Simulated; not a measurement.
# Li2O (111) on Ti(0001): work function and capacitance, part 3 of 5

Aim: how a film of Li2O (111) changes the work function of Ti(0001), and how thick it looks to a field.

Plane-wave DFT, PBEsol, built-in PAW.

So far, work function, upper face (eV): step 2 (the bare metal) 4.63; step 3 (25 atoms, units 1) 2.66.

### 5. Single point, 25 atoms, units 1, field -0.1 V/Å

input.yaml reads:

```yaml
crystal:
  lattice:
    - [5.6583213037, 7.0e-10, 0.0]
    - [-2.8291606525, 4.9002499914, 0.0]
    - [0.0, 0.0, 29.0188775256]
  atoms:
    - { symbol: Ti, position: [0.1666666667, 0.3333333333, 0.3101429403] }
    - { symbol: Ti, position: [0.1666666667, 0.8333333333, 0.3101429403] }
    - { symbol: Ti, position: [0.6666666667, 0.3333333333, 0.3101429403] }
    - { symbol: Ti, position: [0.6666666667, 0.8333333333, 0.3101429403] }
    - { symbol: Ti, position: [0.0, 0.0, 0.3936058332] }
    - { symbol: Ti, position: [0.0, 0.5, 0.3936058332] }
    - { symbol: Ti, position: [0.5, 0.0, 0.3936058332] }
    - { symbol: Ti, position: [0.5, 0.5, 0.3936058332] }
    - { symbol: Ti, position: [0.1666666667, 0.3333333333, 0.4803602882] }
    - { symbol: Ti, position: [0.1579006399, 0.8332696063, 0.474927338] }
    - { symbol: Ti, position: [0.6753689664, 0.3420993601, 0.474927338] }
    - { symbol: Ti, position: [0.6667303937, 0.8246310336, 0.474927338] }
    - { symbol: Ti, position: [-0.016039697, -0.0047768781, 0.5575024259] }
    - { symbol: Ti, position: [0.0112628189, 0.516039697, 0.5575024259] }
    - { symbol: Ti, position: [0.5, 0.0, 0.544946023] }
    - { symbol: Ti, position: [0.5047768781, 0.4887371811, 0.5575024259] }
    - { symbol: Li, position: [0.1666666667, 0.3333333333, 0.6465617704] }
    - { symbol: Li, position: [0.5, 0.0, 0.6423928027] }
    - { symbol: Li, position: [0.8333333333, 0.6666666667, 0.6465895018] }
    - { symbol: O, position: [0.1632743019, 0.6631760833, 0.6679157857] }
    - { symbol: O, position: [0.4999017813, 0.3367256981, 0.6679157857] }
    - { symbol: O, position: [0.8368239167, 9.82187e-05, 0.6679157857] }
    - { symbol: Li, position: [0.1709914055, -6.51103e-05, 0.6882072125] }
    - { symbol: Li, position: [0.5000651103, 0.6710565158, 0.6882072125] }
    - { symbol: Li, position: [0.8289434842, 0.3290085945, 0.6882072125] }
kpoints:
  mp_grid: { grid: [6, 6, 1] }
hamiltonian:
  xc: pbesol
scf:
  occupations: { method: fermi_dirac, width: 0.1 }
  convergence: { dr2_threshold: 1.0e-10 }
efield:
  axis: 3
  dipole_correction: true
  ramp_position: 0.9632
  ramp_width: 0.0609
  amplitude: -0.1
output:
  write_potential: true
  write_density: true
  volumetric_format: npy
```

Started as:

```
> dft run input.yaml --threads 4 --pin off --max-ram 12288MiB --backend cpu --events-out ev --progress --plain --runs-dir out
```

Numbers of over 12 decimals in the logs are rounded to 6 here.

What it wrote:

```text
[...]
Crystal: 25 atoms, lattice volume = 804.612 Å³
Basis set: ecut = 420 eV, 15793 PW (Γ)
Bands: 139, of which v1, the nominal top of the filled ones, is band 114 counted from 1 (113 counted from 0)
Symmetry: 3 space group operations
[...]
k-points: 8 of 36 (time reversal used)
[...]
SCF iter   1: F=—  HF=-42503.936799 eV  |F-HF|=—  |Δ(HF+E_count)|=         —  Δρ=7.04e-2  dr2=3.10e2  ethr=3.10e-3  p=-0.220 e·Å  D=-4.96e-2 V/Å  ΔV_dip=1.44 eV  dr2_dipole=6.90e1  V_vac-E_F(+/−)=8.03/9.27 eV  ⟨swp⟩=10.6  Hψ=5493  notcnv=0
[...]
SCF iter  32: F=-42482.648050 eV  HF=-42482.648050 eV  |F-HF|=1.02e-10  |Δ(HF+E_count)|=   1.48e-9  Δρ=6.11e-8  dr2=4.97e-11  ethr=1.00e-12  p=0.083 e·Å  D=1.86e-2 V/Å  ΔV_dip=-0.54 eV  dr2_dipole=2.12e-13  V_vac-E_F(+/−)=1.95/5.17 eV  ⟨swp⟩=19.8  Hψ=5674  notcnv=0
SCF 1 converged in 32 iterations: F = -42482.648050 eV  dr2 = 4.97e-11
[...]
SCF converged after 32 iterations
Free energy (F): -42482.648050 eV
[...]
Internal energy: -42481.618167 eV  (E = F + TS)
E sigma→0 (E₀):  -42482.133108 eV
Entropy (-TS):   -1.029883 eV (-41.195 meV/atom)
Fermi energy:    3.012973 eV
Dipole field:    D = 0.018604 V/Å  (p = 0.082725 e·Å, saw-weighted, corrected)
Work function:   not extracted (applied field tilts the vacuum); planar V_es + V_field profile in the machine report
[...]
--- Band table (eV; the first three rows and the last of 8) ---
  k-point 0: bands = [... 110 lower, 3.0570, 3.0570, 3.1317, 3.3612, 3.4833, 3.6572, 3.6572, 3.7678, ... 21 higher]
  k-point 1: bands = [... 110 lower, 3.0460, 3.0617, 3.1588, 3.1970, 3.3918, 3.4940, 3.4996, 3.5958, ... 21 higher]
  k-point 2: bands = [... 110 lower, 2.9028, 2.9557, 3.0414, 3.0580, 3.0887, 3.1513, 3.1807, 3.2843, ... 21 higher]
  k-point 7: bands = [... 110 lower, 2.5949, 2.6224, 2.6259, 2.6685, 2.7042, 2.7849, 2.9724, 2.9977, ... 21 higher]
```

Elapsed: 2.8 min, on 4 threads of Arm Neoverse V1, shared host; peak memory 2.6 GiB.

This step gave:

* energy at zero smearing: -42482.1331 eV
* dipole along the normal: 0.08273 e·Å

The dipole is 0.0827 e·Å.

### 6. Film on the metal, relaxed, 34 atoms, units 2

System of this step: 2 units of Li2O (111) on Ti(0001). The cell holds 34 atoms: 16 Ti, 12 Li and 6 O. Cell: a = 5.658 Å, b = 5.658 Å, c = 31.686 Å, α = 90.0°, β = 90.0°, γ = 120.0°. Regions: metal, 16 atoms (16 Ti); film, 18 atoms (12 Li and 6 O). Vacuum lies along c.

The next thickness, treated alike, to see whether the work function has settled and what the added layers screen.

input.yaml reads:

```yaml
crystal:
  lattice:
    - [5.6583213099, 0.0, 0.0]
    - [-2.8291606562, 4.9002499864, 0.0]
    - [0.0, 0.0, 31.6862357693]
  atoms:
    - { symbol: Ti, position: [0.16666667, 0.33333333, 0.2840350007] }
    - { symbol: Ti, position: [0.16666667, 0.83333333, 0.2840350007] }
    - { symbol: Ti, position: [0.66666667, 0.33333333, 0.2840350007] }
    - { symbol: Ti, position: [0.66666667, 0.83333333, 0.2840350007] }
    - { symbol: Ti, position: [0.0, 0.0, 0.3604719586] }
    - { symbol: Ti, position: [0.0, 0.5, 0.3604719586] }
    - { symbol: Ti, position: [0.5, 0.0, 0.3604719586] }
    - { symbol: Ti, position: [0.5, 0.5, 0.3604719586] }
    - { symbol: Ti, position: [0.16666667, 0.33333333, 0.4369089164] }
    - { symbol: Ti, position: [0.16666667, 0.83333333, 0.4369089164] }
    - { symbol: Ti, position: [0.66666667, 0.33333333, 0.4369089164] }
    - { symbol: Ti, position: [0.66666667, 0.83333333, 0.4369089164] }
    - { symbol: Ti, position: [0.0, 0.0, 0.5133458743] }
    - { symbol: Ti, position: [0.0, 0.5, 0.5133458743] }
    - { symbol: Ti, position: [0.5, 0.0, 0.5133458743] }
    - { symbol: Ti, position: [0.5, 0.5, 0.5133458743] }
    - { symbol: Li, position: [0.1666666667, 0.3333333333, 0.5896944825] }
    - { symbol: Li, position: [0.4999999967, 3.3e-09, 0.5896944825] }
    - { symbol: Li, position: [0.8333333367, 0.6666666633, 0.5896944825] }
    - { symbol: O, position: [0.1666666667, 0.6666666733, 0.6107395686] }
    - { symbol: O, position: [0.4999999967, 0.3333333433, 0.6107395686] }
    - { symbol: O, position: [0.8333333367, 3.3e-09, 0.6107395686] }
    - { symbol: Li, position: [0.1666666667, 3.3e-09, 0.6317846547] }
    - { symbol: Li, position: [0.4999999967, 0.6666666733, 0.6317846547] }
    - { symbol: Li, position: [0.8333333367, 0.3333333333, 0.6317846547] }
    - { symbol: Li, position: [0.1666666667, 0.6666666733, 0.673874827] }
    - { symbol: Li, position: [0.4999999967, 0.3333333433, 0.673874827] }
    - { symbol: Li, position: [0.8333333367, 3.3e-09, 0.673874827] }
    - { symbol: O, position: [0.1666666667, 3.3e-09, 0.6949199131] }
    - { symbol: O, position: [0.4999999967, 0.6666666733, 0.6949199131] }
    - { symbol: O, position: [0.8333333367, 0.3333333333, 0.6949199131] }
    - { symbol: Li, position: [0.1666666667, 0.3333333333, 0.7159649993] }
    - { symbol: Li, position: [0.4999999967, 3.3e-09, 0.7159649993] }
    - { symbol: Li, position: [0.8333333367, 0.6666666633, 0.7159649993] }
kpoints:
  mp_grid: { grid: [6, 6, 1] }
hamiltonian:
  xc: pbesol
scf:
  occupations: { method: fermi_dirac, width: 0.1 }
  convergence: { dr2_threshold: 1.0e-09 }
efield:
  axis: 3
  dipole_correction: true
  ramp_position: 0.97
  ramp_width: 0.06
relax:
  f_tol: 0.01
  max_steps: 90
  constraints: [{ sites: [0, 1, 2, 3, 4, 5, 6, 7] }]
output:
  dos: { projected: true, e_range: [-8, 6] }
  bader: true
  write_potential: true
  write_density: true
  volumetric_format: npy
  elf: true
```

What it wrote:

```text
[...]
Crystal: 34 atoms, lattice volume = 878.570 Å³
Basis set: ecut = 420 eV, 17217 PW (Γ), exchange–correlation on 80×80×432 points (8 copies of the dense FFT grid, shifted against one another)
Bands: 166, of which v1, the nominal top of the filled ones, is band 132 counted from 1 (131 counted from 0)
Symmetry: 3 space group operations
[...]
k-points: 8 of 36 (time reversal used)
[...]
SCF iter   1: F=—  HF=-45392.049545 eV  |F-HF|=—  |Δ(HF+E_count)|=         —  Δρ=1.43e-2  dr2=2.62e1  ethr=1.77e-3  p=0.265 e·Å  D=5.46e-2 V/Å  ΔV_dip=-1.73 eV  dr2_dipole=7.25e0  V_vac-E_F(+/−)=2.60/4.33 eV  ⟨swp⟩=10.0  Hψ=6761  notcnv=0
[...]
SCF iter  13: F=-45391.625293 eV  HF=-45391.625293 eV  |F-HF|=2.59e-9  |Δ(HF+E_count)|=   1.20e-8  Δρ=2.22e-7  dr2=7.17e-10  ethr=1.00e-12  p=0.427 e·Å  D=8.79e-2 V/Å  ΔV_dip=-2.79 eV  dr2_dipole=5.05e-11  V_vac-E_F(+/−)=1.82/4.60 eV  ⟨swp⟩=8.4  Hψ=8124  notcnv=0
SCF 1 converged in 13 iterations: F = -45391.625293 eV  dr2 = 7.17e-10
[...]
relax step   1: F+E_penalty+E_count = -45391.62529349 eV  Δ(F+E_penalty+E_count) = +0.000e0 eV  max|allowed force component| = 2.002e0 eV/Å  Δτ_max = 0.0000 Å  (13 SCF iters, accepted)
[...]
SCF iter  13: F=-45392.052648 eV  HF=-45392.052648 eV  |F-HF|=3.71e-10  |Δ(HF+E_count)|=   2.76e-9  Δρ=9.77e-8  dr2=1.96e-10  ethr=1.00e-12  p=0.370 e·Å  D=7.62e-2 V/Å  ΔV_dip=-2.41 eV  dr2_dipole=6.88e-12  V_vac-E_F(+/−)=2.19/4.61 eV  ⟨swp⟩=9.9  Hψ=7469  notcnv=0
SCF 2 converged in 13 iterations: F = -45392.052648 eV  dr2 = 1.96e-10
relax step   2: F+E_penalty+E_count = -45392.05264750 eV  Δ(F+E_penalty+E_count) = -4.274e-1 eV  max|allowed force component| = 9.400e-1 eV/Å  Δτ_max = 0.1949 Å  (13 SCF iters, accepted)
[...]
SCF iter  13: F=-45392.212745 eV  HF=-45392.212745 eV  |F-HF|=3.71e-10  |Δ(HF+E_count)|=  6.55e-11  Δρ=1.24e-7  dr2=8.31e-10  ethr=1.00e-12  p=0.322 e·Å  D=6.63e-2 V/Å  ΔV_dip=-2.10 eV  dr2_dipole=1.24e-10  V_vac-E_F(+/−)=2.52/4.61 eV  ⟨swp⟩=10.0  Hψ=7519  notcnv=0
SCF 3 converged in 13 iterations: F = -45392.212745 eV  dr2 = 8.31e-10
relax step   3: F+E_penalty+E_count = -45392.21274546 eV  Δ(F+E_penalty+E_count) = -1.601e-1 eV  max|allowed force component| = 1.224e-1 eV/Å  Δτ_max = 0.1949 Å  (13 SCF iters, accepted)
[...]
relax step   4: F+E_penalty+E_count = -45392.22666352 eV  Δ(F+E_penalty+E_count) = -1.392e-2 eV  max|allowed force component| = 6.863e-2 eV/Å  Δτ_max = 0.0439 Å  (13 SCF iters, accepted)
[...]
relax step   5: F+E_penalty+E_count = -45392.23138176 eV  Δ(F+E_penalty+E_count) = -4.718e-3 eV  max|allowed force component| = 4.159e-2 eV/Å  Δτ_max = 0.0307 Å  (12 SCF iters, accepted)
[...]
relax step   6: F+E_penalty+E_count = -45392.23224534 eV  Δ(F+E_penalty+E_count) = -8.636e-4 eV  max|allowed force component| = 1.380e-2 eV/Å  Δτ_max = 0.0139 Å  (11 SCF iters, accepted)
SCF iter   1: F=—  HF=-45392.232025 eV  |F-HF|=—  |Δ(HF+E_count)|=         —  Δρ=2.51e-4  dr2=3.02e-3  ethr=1.82e-5  p=0.312 e·Å  D=6.43e-2 V/Å  ΔV_dip=-2.04 eV  dr2_dipole=2.57e-4  V_vac-E_F(+/−)=2.58/4.62 eV  ⟨swp⟩=2.0  Hψ=1978  notcnv=0
[...]
SCF iter   9: F=-45392.232327 eV  HF=-45392.232327 eV  |F-HF|=2.43e-9  |Δ(HF+E_count)|=   1.79e-8  Δρ=2.12e-7  dr2=8.91e-10  ethr=1.00e-12  p=0.314 e·Å  D=6.46e-2 V/Å  ΔV_dip=-2.05 eV  dr2_dipole=7.32e-12  V_vac-E_F(+/−)=2.57/4.62 eV  ⟨swp⟩=9.4  Hψ=7413  notcnv=0
SCF 7 converged in 9 iterations: F = -45392.232327 eV  dr2 = 8.91e-10
relax step   7: F+E_penalty+E_count = -45392.23232745 eV  Δ(F+E_penalty+E_count) = -8.211e-5 eV  max|allowed force component| = 6.711e-3 eV/Å  Δτ_max = 0.0035 Å  (9 SCF iters, accepted)
[...]
SCF converged after 9 iterations
Free energy (F): -45392.232327 eV
[...]
Internal energy: -45391.206498 eV  (E = F + TS)
E sigma→0 (E₀):  -45391.719413 eV
Entropy (-TS):   -1.025829 eV (-30.171 meV/atom)
Fermi energy:    3.116848 eV
Dipole field:    D = 0.064632 V/Å  (p = 0.313806 e·Å, saw-weighted, corrected)
Work function:   Φ+ = 2.5681 eV   Φ− = 4.6159 eV
[...]
--- Forces (eV/Å), atoms counted from 1 ---
  atom   1  Ti     0.00000000     0.00000000     0.59274908
  atom   2  Ti     0.01685226     0.00411806     0.52076439
  atom   3  Ti    -0.00485979    -0.01665352     0.52076439
  atom   4  Ti    -0.01199248     0.01253546     0.52076439
  atom   5  Ti    -0.04035616     0.10239567    -0.44328631
  atom   6  Ti     0.10885533    -0.01624837    -0.44328631
  atom   7  Ti    -0.00000000    -0.00000000    -0.82193380
  atom   8  Ti    -0.06849917    -0.08614729    -0.44328631
  atom   9  Ti    -0.00000000     0.00000000     0.00671128
  atom  10  Ti     0.00403925     0.00220860    -0.00307668
  atom  11  Ti    -0.00010693    -0.00460239    -0.00307668
  atom  12  Ti    -0.00393233     0.00239380    -0.00307668
  atom  13  Ti    -0.00011418     0.00596739    -0.00042571
  atom  14  Ti     0.00522500    -0.00288482    -0.00042571
  atom  15  Ti    -0.00000000    -0.00000000     0.00130725
  atom  16  Ti    -0.00511083    -0.00308258    -0.00042571
  atom  17  Li    -0.00000000     0.00000000    -0.00004394
  atom  18  Li    -0.00000000     0.00000000    -0.00156568
  atom  19  Li    -0.00000000    -0.00000000     0.00030111
  atom  20  O     -0.00004227     0.00071451     0.00172260
  atom  21  O      0.00063992    -0.00032065     0.00172260
  atom  22  O     -0.00059765    -0.00039386     0.00172260
  atom  23  Li     0.00212320    -0.00004284    -0.00041090
  atom  24  Li    -0.00102450     0.00186016    -0.00041090
  atom  25  Li    -0.00109870    -0.00181732    -0.00041090
  atom  26  Li    -0.00012852    -0.00018954    -0.00056689
  atom  27  Li    -0.00009989     0.00020607    -0.00056689
  atom  28  Li     0.00022841    -0.00001653    -0.00056689
  atom  29  O     -0.00063911     0.00006858    -0.00022322
  atom  30  O      0.00026016    -0.00058778    -0.00022322
  atom  31  O      0.00037895     0.00051920    -0.00022322
  atom  32  Li     0.00000000     0.00000000    -0.00013325
  atom  33  Li     0.00000000     0.00000000    -0.00064788
  atom  34  Li     0.00000000    -0.00000000    -0.00026360
  max |Σ_I F_I| component: 2.76e-5 eV/Å
--- Band table (eV; the first three rows and the last of 8) ---
  k-point 0: bands = [... 128 lower, 3.1525, 3.1847, 3.2467, 3.5119, 3.6279, 3.7632, 3.7632, 3.8827, ... 30 higher]
  k-point 1: bands = [... 128 lower, 3.1472, 3.1577, 3.2696, 3.3386, 3.5136, 3.5948, 3.6040, 3.7038, ... 30 higher]
  k-point 2: bands = [... 128 lower, 3.0114, 3.0568, 3.1440, 3.1617, 3.1900, 3.2526, 3.2807, 3.3908, ... 30 higher]
  k-point 7: bands = [... 128 lower, 2.7006, 2.7144, 2.7244, 2.7713, 2.8079, 2.8735, 3.0775, 3.0997, ... 30 higher]
--- Relaxed structure (7 steps of the walk, 7 accepted, 0 SCFs on fresh bases) ---
  F+E_penalty+E_count = -45392.23232745 eV   max|allowed force component| = 6.711e-3 eV/Å
  atoms:
    - { symbol: Ti, position: [0.166667, 0.333333, 0.284035] }
    - { symbol: Ti, position: [0.166667, 0.833333, 0.284035] }
    - { symbol: Ti, position: [0.666667, 0.333333, 0.284035] }
    - { symbol: Ti, position: [0.666667, 0.833333, 0.284035] }
[...]
- { symbol: Ti, position: [0.0, 0.500000, 0.360472] }
    - { symbol: Ti, position: [0.5, -2.1415154949914773e-17, 0.360472] }
    - { symbol: Ti, position: [0.5, 0.500000, 0.360472] }
    - { symbol: Ti, position: [0.166667, 0.333333, 0.439744] }
    - { symbol: Ti, position: [0.158526, 0.833438, 0.435046] }
    - { symbol: Ti, position: [0.674912, 0.341474, 0.435046] }
    - { symbol: Ti, position: [0.666562, 0.825088, 0.435046] }
    - { symbol: Ti, position: [-0.014776, -0.00491166, 0.510155] }
    - { symbol: Ti, position: [0.00986416, 0.514776, 0.510155] }
    - { symbol: Ti, position: [0.5, -2.1415154949914773e-17, 0.499624] }
    - { symbol: Ti, position: [0.504912, 0.490136, 0.510155] }
    - { symbol: Li, position: [0.166667, 0.333333, 0.593186] }
    - { symbol: Li, position: [0.5, 0, 0.590172] }
    - { symbol: Li, position: [0.833333, 0.666667, 0.593091] }
    - { symbol: O, position: [0.163519, 0.663469, 0.612773] }
    - { symbol: O, position: [0.499950, 0.336481, 0.612773] }
    - { symbol: O, position: [0.836531, 4.9536101948047174e-5, 0.612773] }
    - { symbol: Li, position: [0.169577, -0.000184258, 0.632862] }
    - { symbol: Li, position: [0.500184, 0.669762, 0.632862] }
    - { symbol: Li, position: [0.830238, 0.330423, 0.632862] }
    - { symbol: Li, position: [0.164882, 0.664816, 0.675180] }
    - { symbol: Li, position: [0.499934, 0.335118, 0.675180] }
    - { symbol: Li, position: [0.835184, 6.616144204506695e-5, 0.675180] }
    - { symbol: O, position: [0.167047, -1.2984145452355599e-5, 0.696048] }
    - { symbol: O, position: [0.500013, 0.667060, 0.696048] }
    - { symbol: O, position: [0.832940, 0.332953, 0.696048] }
    - { symbol: Li, position: [0.166667, 0.333333, 0.715434] }
    - { symbol: Li, position: [0.5, 0, 0.715133] }
    - { symbol: Li, position: [0.833333, 0.666667, 0.715422] }
--- Bader charges: 34 sites ---
  site symbol  charge [e]  shift [e]
     0     Ti     -0.0287     0.0000
     1     Ti     -0.0364     0.0000
     2     Ti     -0.0364     0.0000
     3     Ti     -0.0364     0.0000
     4     Ti      0.0370     0.0000
     5     Ti      0.0370     0.0000
     6     Ti     -0.0002     0.0000
     7     Ti      0.0370     0.0000
     8     Ti      0.1416     0.0000
     9     Ti      0.0429     0.0000
    10     Ti      0.0428     0.0000
    11     Ti      0.0428     0.0000
    12     Ti     -0.0027     0.0000
    13     Ti     -0.0028     0.0000
    14     Ti     -0.3478     0.0000
    15     Ti     -0.0027     0.0000
    16     Li      0.8512     0.0008
    17     Li      0.8614     0.0007
    18     Li      0.8505     0.0008
    19      O     -1.6697     0.0018
    20      O     -1.6696     0.0018
    21      O     -1.6697     0.0018
    22     Li      0.8504     0.0010
    23     Li      0.8504     0.0010
    24     Li      0.8503     0.0010
    25     Li      0.8489     0.0010
    26     Li      0.8489     0.0010
    27     Li      0.8489     0.0010
    28      O     -1.7157     0.0018
    29      O     -1.7157     0.0018
    30      O     -1.7158     0.0018
    31     Li      0.8695     0.0008
    32     Li      0.8692     0.0008
    33     Li      0.8695     0.0008
  estimated error of the sums over rays = 8.9e-4 e
```

It took 8.1 min on 4 threads; peak memory 3.5 GiB; 30 min of CPU time.

Relaxation path:

```
step  energy less that of the first step (eV)  largest force component (eV/Å)
   1                                   0.0000                          2.0021
   2                                  -0.4274                          0.9400
   3                                  -0.5875                          0.1224
   4                                  -0.6014                          0.0686
   5                                  -0.6061                          0.0416
   6                                  -0.6070                          0.0138
   7                                  -0.6070                          0.0067
```

The run keeps the 3 symmetry operations that it works with, so distortions that break them were not tested.

The atoms that moved most (Å):

```
atom      dx      dy      dz  length
Ti15   0.000   0.000  -0.435   0.435
Ti16   0.056  -0.048  -0.101   0.125
Ti13  -0.070  -0.024  -0.101   0.125
Ti14   0.014   0.072  -0.101   0.125
Li17   0.000   0.000   0.111   0.111
Li19   0.000   0.000   0.108   0.108
 Ti9   0.000   0.000   0.090   0.090
Ti10  -0.046   0.001  -0.059   0.075
```

Final coordinates:

```cif
data_structure
_symmetry_space_group_name_H-M 'P 1'
_symmetry_Int_Tables_number 1
_cell_length_a 5.6583
_cell_length_b 5.6583
_cell_length_c 31.6862
_cell_angle_alpha 90.000
_cell_angle_beta 90.000
_cell_angle_gamma 120.000
_cell_volume 878.57
loop_
_atom_site_label
_atom_site_type_symbol
_atom_site_fract_x
_atom_site_fract_y
_atom_site_fract_z
_atom_site_occupancy
Ti1 Ti 0.16667 0.33333 0.28404 1
Ti2 Ti 0.16667 0.83333 0.28404 1
Ti3 Ti 0.66667 0.33333 0.28404 1
Ti4 Ti 0.66667 0.83333 0.28404 1
Ti5 Ti 0.00000 0.00000 0.36047 1
Ti6 Ti 0.00000 0.50000 0.36047 1
Ti7 Ti 0.50000 0.00000 0.36047 1
Ti8 Ti 0.50000 0.50000 0.36047 1
Ti9 Ti 0.16667 0.33333 0.43974 1
Ti10 Ti 0.15853 0.83344 0.43505 1
Ti11 Ti 0.67491 0.34147 0.43505 1
Ti12 Ti 0.66656 0.82509 0.43505 1
Ti13 Ti 0.98522 0.99509 0.51016 1
Ti14 Ti 0.00986 0.51478 0.51016 1
Ti15 Ti 0.50000 0.00000 0.49962 1
Ti16 Ti 0.50491 0.49014 0.51016 1
Li17 Li 0.16667 0.33333 0.59319 1
Li18 Li 0.50000 0.00000 0.59017 1
Li19 Li 0.83333 0.66667 0.59309 1
O20 O 0.16352 0.66347 0.61277 1
O21 O 0.49995 0.33648 0.61277 1
O22 O 0.83653 0.00005 0.61277 1
Li23 Li 0.16958 0.99982 0.63286 1
Li24 Li 0.50018 0.66976 0.63286 1
Li25 Li 0.83024 0.33042 0.63286 1
Li26 Li 0.16488 0.66482 0.67518 1
Li27 Li 0.49993 0.33512 0.67518 1
Li28 Li 0.83518 0.00007 0.67518 1
O29 O 0.16705 0.99999 0.69605 1
O30 O 0.50001 0.66706 0.69605 1
O31 O 0.83294 0.33295 0.69605 1
Li32 Li 0.16667 0.33333 0.71543 1
Li33 Li 0.50000 0.00000 0.71513 1
Li34 Li 0.83333 0.66667 0.71542 1
```

This step gave:

```yaml
energy_at_zero_smearing: -45391.7194 eV
work_function_upper_face: 2.568 eV
work_function_lower_face: 4.616 eV
dipole_along_the_normal: 0.3138 e·Å
step_between_the_vacuum_levels: -2.048 eV
```

(Continued in part 4 of 5.)

[Logs are printed without paths, hosts, clocks, repeated set-up lines and the standing remarks that a program may print on its own settings, such as how far it seeks lower states.]

[Hosts, paths, dates, database ids (printed as entryN), source tags and the programs' standing remarks are cut or masked in the printed files.]

[Maps of the electrostatic potential energy from the program leave out the sawtooth potential of an applied field or a dipole correction, so their vacuum need not be flat; planar profiles and work functions include it.]
